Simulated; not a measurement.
# Metal on semiconductor: SiC/GaN/TiC, part 3 of 5

Wanted: barrier heights, local density of states and T(E) for SiC/GaN/TiC. The semiconductor is SiC zinc blende(111), undoped, with its far face capped by hydrogen, and the metal is TiC rock salt(111), with GaN wurtzite(0001) between them (whole bilayers). After relaxation the nearest pair at the metal is C–Ga at 2.41 Å, at a slant. The common net has a side of 3.097 Å, which strains the semiconductor by +0.0 %, the layer between by -3.8 % and the metal by +1.1 %, against typed lattice constants near PBE's. The first steps treat the bulk crystals alone.

PBE DFT, plane waves, PAW files (the session's first sound run).

So far. Step 4 (Relaxing the interfaces): The largest force component on a free atom ends at 0.018 eV/Å. The work functions of the outer faces are 1.98 and 6.70 eV.

### Step 5. The contact's transmission, atomic planes in the barrier 4, gap between the electrodes 6.97 Å

This step: PBE DFT, plane waves, PAW files; ballistic transmission by layer matching between semi-infinite leads.

System of this step: SiC/GaN/TiC. The cell holds 33 atoms: 14 C, 7 Si, 2 N, 2 Ga, 7 Ti and 1 H. Cell: a = 3.097 Å, b = 3.097 Å, c = 53.908 Å, α = 90.0°, β = 90.0°, γ = 120.0°. Regions: left electrode, 14 atoms (7 C and 7 Si); barrier, 4 atoms (2 N and 2 Ga); right electrode, 14 atoms (7 C and 7 Ti). Vacuum lies along c.

The semiconductor is one lead and the metal the other. The lead's open channels mark its band edges against the Fermi level.

Contents of input.yaml:

```yaml
crystal:
  lattice:
    - [3.097, 0.0, 0.0]
    - [-1.5485, 2.6820806755, 0.0]
    - [0.0, 0.0, 53.907683585]
  atoms:
    - { symbol: C, position: [0.66666667, 0.33333333, 0.1502568736] }
    - { symbol: Si, position: [0.0, 0.0, 0.161982648] }
    - { symbol: C, position: [0.0, 0.0, 0.1971643321] }
    - { symbol: Si, position: [0.33333333, 0.66666667, 0.2088901065] }
    - { symbol: C, position: [0.33333333, 0.66666667, 0.2440717906] }
    - { symbol: Si, position: [0.66666667, 0.33333333, 0.255797565] }
    - { symbol: C, position: [0.66666667, 0.33333333, 0.2909792491] }
    - { symbol: Si, position: [0.0, 0.0, 0.3027050235] }
    - { symbol: C, position: [0.0, 0.0, 0.3378867076] }
    - { symbol: Si, position: [0.33333333, 0.66666667, 0.349612482] }
    - { symbol: C, position: [0.33333333, 0.66666667, 0.3847941661] }
    - { symbol: Si, position: [0.66666667, 0.33333333, 0.3965199405] }
    - { symbol: C, position: [0.66666667, 0.33333333, 0.4319529973] }
    - { symbol: Si, position: [0.0, 0.0, 0.4430233521] }
    - { symbol: "N", position: [0.0, 0.0, 0.4761606349] }
    - { symbol: Ga, position: [0.33333333, 0.66666667, 0.4906566514] }
    - { symbol: "N", position: [0.33333333, 0.66666667, 0.5259045211] }
    - { symbol: Ga, position: [0.0, 0.0, 0.5423194938] }
    - { symbol: C, position: [0.33333333, 0.66666667, 0.5723003761] }
    - { symbol: Ti, position: [0.66666667, 0.33333333, 0.5920059644] }
    - { symbol: C, position: [0.0, 0.0, 0.616501189] }
    - { symbol: Ti, position: [0.33333333, 0.66666667, 0.6395600246] }
    - { symbol: C, position: [0.66666667, 0.33333333, 0.6626188602] }
    - { symbol: Ti, position: [0.0, 0.0, 0.6856776959] }
    - { symbol: C, position: [0.33333333, 0.66666667, 0.7087365315] }
    - { symbol: Ti, position: [0.66666667, 0.33333333, 0.7317953671] }
    - { symbol: C, position: [0.0, 0.0, 0.7548542027] }
    - { symbol: Ti, position: [0.33333333, 0.66666667, 0.7779130383] }
    - { symbol: C, position: [0.66666667, 0.33333333, 0.800971874] }
    - { symbol: Ti, position: [0.0, 0.0, 0.8240307096] }
    - { symbol: C, position: [0.33333333, 0.66666667, 0.8470895452] }
    - { symbol: Ti, position: [0.66666667, 0.33333333, 0.8701483808] }
    - { symbol: H, position: [0.66666667, 0.33333333, 0.1298516192] }
kpoints:
  mp_grid: { grid: [12, 12, 1] }
scf:
  occupations: { method: fermi_dirac, width: 0.1 }
  max_iter: 150
hamiltonian:
  xc: pbe
efield:
  axis: 3
  dipole_correction: true
output:
  transmission:
    kmesh: [18, 18]
    e_range: [-2.5, 2.5]
    de: 0.05
    leads: [[5, 7], [25, 27]]
  dos: { projected: true, e_range: [-6, 5], de: 0.05 }
  write_potential: true
  write_density: true
  volumetric_format: npy
  elf: true
```

Launch:

```sh
> dft run input.yaml --threads 8 --pin off --max-ram 16384MiB --backend cpu --events-out ev --progress --plain --runs-dir out
```

Numbers of over 12 decimals in the logs are rounded to 6 here.

Output:

```text
[...]
Crystal: 33 atoms, lattice volume = 447.779 Å³
Basis set: ecut = 420 eV, 8689 PW (Γ)
Bands: 136, of which v1, the nominal top of the filled ones, is band 103 counted from 1 (102 counted from 0)
Symmetry: 6 space group operations
[...]
k-points: 19 of 144 (time reversal used)
[...]
SCF iter   1: F=—  HF=-33823.232575 eV  |F-HF|=—  |Δ(HF+E_count)|=         —  Δρ=1.10e-2  dr2=3.75e1  ethr=1.77e-3  p=-0.051 e·Å  D=-2.07e-2 V/Å  ΔV_dip=1.12 eV  dr2_dipole=1.89e1  V_vac-E_F(+/−)=4.35/3.23 eV  ⟨swp⟩=9.3  Hψ=13096  notcnv=0  defer=97
[...]
SCF iter  17: F=-33823.037322 eV  HF=-33823.037322 eV  |F-HF|=7.51e-8  |Δ(HF+E_count)|=   2.59e-8  Δρ=2.95e-6  dr2=8.63e-8  ethr=4.88e-11  p=-0.081 e·Å  D=-3.26e-2 V/Å  ΔV_dip=1.76 eV  dr2_dipole=5.62e-9  V_vac-E_F(+/−)=4.52/2.78 eV  ⟨swp⟩=25.2  Hψ=12188  notcnv=0
WARN: efield: at this solve's end the planar-averaged density reaches 9.50e-4 e/Å³ inside the ramp window [0.9314, 0.0686] (bound 1e-5 e/Å³); the window's nearer edge stands 3.30 Å from this solve's nearest atom along the axis. Its work functions, free energy, forces, stress, dipole, levels and responses can be off, and this figure does not tell by how much. The cell may have no vacuum along `efield.axis`. A short vacuum, a low `basis.ecutwfc` or `basis.ecutrho_ratio` and negative occupations (`scf.occupations.method`) can put density there. See the manual's quickstart, § The vacuum guard
SCF 1 converged in 17 iterations: F = -33823.037322 eV  dr2 = 8.63e-8
[...]
transmission: 166 of 1628 steps passed
transmission: 329 of 1628 steps passed
[...]
transmission: 1628 of 1628 steps passed
WARN: The output density's exchange-correlation potential varies sharply where the density is thin. Do not read a vacuum level from v_tot or v_xc, or from such a field of the output density. On a cell that repeats whose density bears no net charge and no dipole along the vacuum's axis use v_es (v_loc + v_h of the components); under efield.dipole_correction with no amplitude use v_es + v_field, which holds any externa [...]
SCF converged after 17 iterations
Free energy (F): -33823.037322 eV
[...]
Internal energy: -33822.757611 eV  (E = F + TS)
E sigma→0 (E₀):  -33822.897466 eV
Entropy (-TS):   -0.279711 eV (-8.476 meV/atom)
Fermi energy:    8.507565 eV
Dipole field:    D = -0.032666 V/Å  (p = -0.080835 e·Å, saw-weighted, corrected)
Work function:   Φ+ = 4.5169 eV (in doubt: plateau slope 1.1e-1 eV/Å)   Φ− = 2.7731 eV
[...]
Vacuum region:   at the solve's end the planar-averaged density reaches 9.50e-4 e/Å³ inside the ramp window [0.9314, 0.0686] (bound 1e-5 e/Å³)
[...]
--- Band table (eV; the first three rows and the last of 19) ---
  k-point 0: bands = [... 99 lower, 8.4534, 8.9439, 9.1393, 9.1393, 9.5825, 9.5825, 9.7022, 9.7022, ... 29 higher]
  k-point 1: bands = [... 99 lower, 8.3416, 8.5111, 8.9278, 8.9882, 9.1405, 9.3553, 9.4898, 9.7601, ... 29 higher]
  k-point 2: bands = [... 99 lower, 7.9817, 8.2154, 8.5062, 8.5081, 8.8640, 9.2337, 9.5367, 9.6098, ... 29 higher]
  k-point 18: bands = [... 99 lower, 6.4017, 7.2088, 8.2963, 8.4470, 8.8288, 10.3328, 10.7525, 10.7773, ... 29 higher]
--- Transmission ---
  basis      : 73 plane waves across, 44 finite elements along
  points     : 37, standing for a mesh of 18 x 18
  energies   : 101 from -2.500000 to 2.500000 eV about the Fermi level, 0.050000 eV apart; the leads are filled to 0.000000 eV, and channels, transmission and decay are at 0.000000 eV
  crystal 0  : C1Si1, at the sites [5, 7], period 2.5287 Å, over 15.17 Å; its Hamiltonian steps by up to 70.8 meV: too much for a lead, lay more layers or, if its atoms are ordered, name the step of that order
    offset         : up to 0.0000 Å between an atom of the period and one for which it stands
    channels       : 9.259259e-3 a spin
    conductance    : none, the energies end too early or step too widely for 300 K: set another output.transmission.e_range or a lower de, or, where they end at an eighth of basis.ecutwfc, a higher one
    slowest decay  : 0.0313 /Å at (0.4444, 0.0000)
  crystal 1  : Ti1C1, at the sites [25, 27], period 2.4861 Å, over 14.92 Å; its Hamiltonian steps by up to 9.8 meV
[...]
channels       : 3.611111e-1 a spin
[...]
slowest decay  : 0.0190 /Å at (0.1667, 0.0000)
  junction   : crystal 0 to crystal 1, 16.95 to 39.36 Å
    transmission   : 0.000000e0 a spin
[...]
```

Run time: 1.8 min. Hardware: 8 threads of Arm Neoverse V1, shared host; peak memory 3.2 GiB.

Numbers from this step:

```
free energy                                         : -33823.0373 eV
Fermi energy                                        : 8.508 eV
level to which the leads are filled                 : 0 eV from the Fermi level
transmission at the Fermi level (a spin, zone mean) : 0
channels of the lower lead                          : 0.009259
channels of the upper lead                          : 0.3611
potential step in the lower lead                    : 70.8 meV
potential step in the upper lead                    : 9.8 meV
```

One spin. The transmission, zone mean by energy, zero at the Fermi level:

energy (eV), transmission, zone mean and a bar:
```
    -2.50      0.236 ##############################
    -2.35      0.187 ########################
    -2.25      0.177 ######################
    -2.10      0.114 ###############
    -1.95      0.066 ########
    -1.80      0.035 ####
    -1.70      0.023 ###
    -1.55      0.005 #
    -1.40      0.000 
    -1.30      0.000 
    -1.15      0.000 
    -1.00      0.000 
    -0.90      0.000 
    -0.75      0.000 
    -0.60      0.000 
    -0.45      0.000 
    -0.35      0.000 
    -0.20      0.000 
    -0.05      0.000 
     0.00      0.000 
     0.05      0.008 #
     0.20      0.028 ####
     0.35      0.019 ##
     0.45      0.033 ####
     0.60      0.031 ####
     0.75      0.037 #####
     0.90      0.045 ######
     1.00      0.061 ########
     1.15      0.061 ########
     1.30      0.069 #########
     1.40      0.072 #########
     1.55      0.103 #############
     1.70      0.116 ###############
     1.80      0.118 ###############
     1.95      0.133 #################
     2.10      0.148 ###################
     2.25      0.139 ##################
     2.35      0.167 #####################
     2.40      0.171 ######################
     2.50      0.165 #####################
```

One spin. Open channels, zone mean against energy, zero at the Fermi level:

```
energy (eV)  lower lead  upper lead
      -2.50        1.05        1.71
      -2.35       0.787        2.10
      -2.25       0.676        2.18
      -2.10       0.583        2.10
      -1.95       0.435        1.90
      -1.80       0.324        1.81
      -1.70       0.213        1.73
      -1.55      0.0648        1.53
      -1.40           0        1.33
      -1.30           0        1.30
      -1.15           0        1.17
      -1.00           0        1.04
      -0.90           0       0.944
      -0.75           0       0.815
      -0.60           0       0.685
      -0.45           0       0.630
      -0.35           0       0.519
      -0.20           0       0.352
      -0.05     0.00926       0.306
       0.00     0.00926       0.361
       0.05      0.0278       0.435
       0.20      0.0648       0.389
       0.35      0.0648       0.537
       0.45       0.120       0.574
       0.60       0.139       0.630
       0.75       0.176       0.809
       0.90       0.213       0.843
       1.00       0.306       0.948
       1.15       0.306       0.929
       1.30       0.343        1.11
       1.40       0.361        1.10
       1.55       0.472        1.23
       1.70       0.528        1.29
       1.80       0.528        1.34
       1.95       0.602        1.40
       2.10       0.639        1.38
       2.25       0.639        1.64
       2.35       0.769        1.60
       2.50       0.861        1.62
```

Projected DOS an atom over height of the atomic layer and energy from the Fermi level. Layers: H C Si C Si C Si C Si C Si C Si C Si N Ga N Ga C Ti C Ti C Ti C Ti C Ti C Ti C Ti; projections on atoms miss part of the total, and the computed bands can run out at the top of the range; a column is the mean of 3 neighbouring layers, the last of those left over.

Ten even steps from '_' (0.00 states/eV) to '@' (2.16 states/eV), each cell a mean:
```
______________________
........::..::......::
............++**@@##++
__..........==--++--==
________..__--==##==##
____________::::==::++
____________....--::++
______________..::..--
________________..__..
____________....____==
____________::..____==
____________::__....__
__________..::::::....
__________....------::
__......__::::++++++==
..::..::..::..==++++++
..::..::..::..--::::::
..::::::::--::::::::::
..--::::..::..::::::::
..::::::::..____......
......::::..__________
............__________
```
Columns: height of the atomic layer (Å) from 7.94 to 45.7 (not evenly spaced); rows upwards: energy from the Fermi level (eV) from -6 to 5.

Valence density in the ca plane at fractional y = 0.000, with atoms of Si and C and N and Ga and Ti within 0.2 Å of it. It is the smooth field of the valence electrons, not physical close to the nuclei.

Ten even steps from '0' (0.0 e/Å³) to '9' (1.8 e/Å³), each cell a mean:
```
00000000000000000000011101358984100000000011
00000000000000000000012221124553100011100012
00000000000000000000012221011222101123211112
00000000000000000000112210000111111244311122
00000000000000000000012211001121111233211112
00000000000000000000012221112332100112110112
00000000000000000000012211236863100000000012
00000000000000000000011001369984100000000011
```
Columns run along c (16.0 Å, from fractional 0.00 to 0.30 of the cell), rows up along a (3.1 Å). Atoms in or near the plane, at fractional coordinates: Si at (0.16, 0.00), C at (0.20, 0.00).

Electrostatic potential energy in the ca plane at fractional y = 0.000, with atoms of Si and C and N and Ga and Ti within 0.2 Å of it. With pseudopotentials it is smooth inside the atoms' cores, unlike the true potential.

Values in eV, 5 rows by 16 columns, each cell a mean:
```
-25   8  10   8   8 -23 -25 -21  -4  10  -1 -13   4  10   4 -26
  4   5   8   3   8   3   3   7   3   8   8   2   9   5   4   7
  2   2   6  -1   7   6   8   8  -2   7  10   9   9   1   0   8
  1   7   9   5   8  -3  -4   3   4   9   6  -5   8   7   5   3
-37   8  11   9   7 -29 -31 -31  -9  10  -3 -13   3  11   1 -39
```
Columns run along c (16.0 Å, from fractional 0.34 to 0.63 of the cell; values clipped at the 3rd and 97th percentile), rows up along a (3.1 Å). Atoms in or near the plane, at fractional coordinates: C at (0.34, 0.00), Si at (0.44, 0.00), N at (0.48, 0.00), Ga at (0.54, 0.00), C at (0.62, 0.00).

ELF in the ca plane at fractional y = 0.000, with atoms of Si and C and N and Ga and Ti within 0.2 Å of it. It is the smooth field of the valence electrons, not physical close to the nuclei.

Ten even steps from '0' (0.00) to '9' (0.92), each cell a mean:
```
00000000000000000000133223996367410001100133
00000000000000000001257753677898411244321257
00000000000000000123358873235787324688732368
00000000000000001455457763002443346899853467
00000000000000001344457873113565335799843467
00000000000000000011258874457898412467522358
00000000000000000000145523887688410112210245
00000000000000000000122234995147410000000122
```
Columns run along c (16.0 Å, from fractional 0.00 to 0.30 of the cell), rows up along a (3.1 Å). Atoms in or near the plane, at fractional coordinates: Si at (0.16, 0.00), C at (0.20, 0.00).

The semiconductor's channels close between -1.50 and -0.10 eV. In the worse lead the potential repeats within 71 meV, which the program flags as too much for a lead, so a field runs through the lead, as a polar stacking gives, or the lead is short. At one or more of this run's solves the program warned of density in the dipole ramp over its bound, where dipole, forces and levels can be off.

[end of part 3 of 5]

[Logs are printed without paths, hosts, clocks, repeated set-up lines and the standing remarks that a program may print on its own settings, such as how far it seeks lower states.]

[Hosts, paths, dates, database ids (printed as entryN), source tags and the programs' standing remarks are cut or masked in the printed files.]
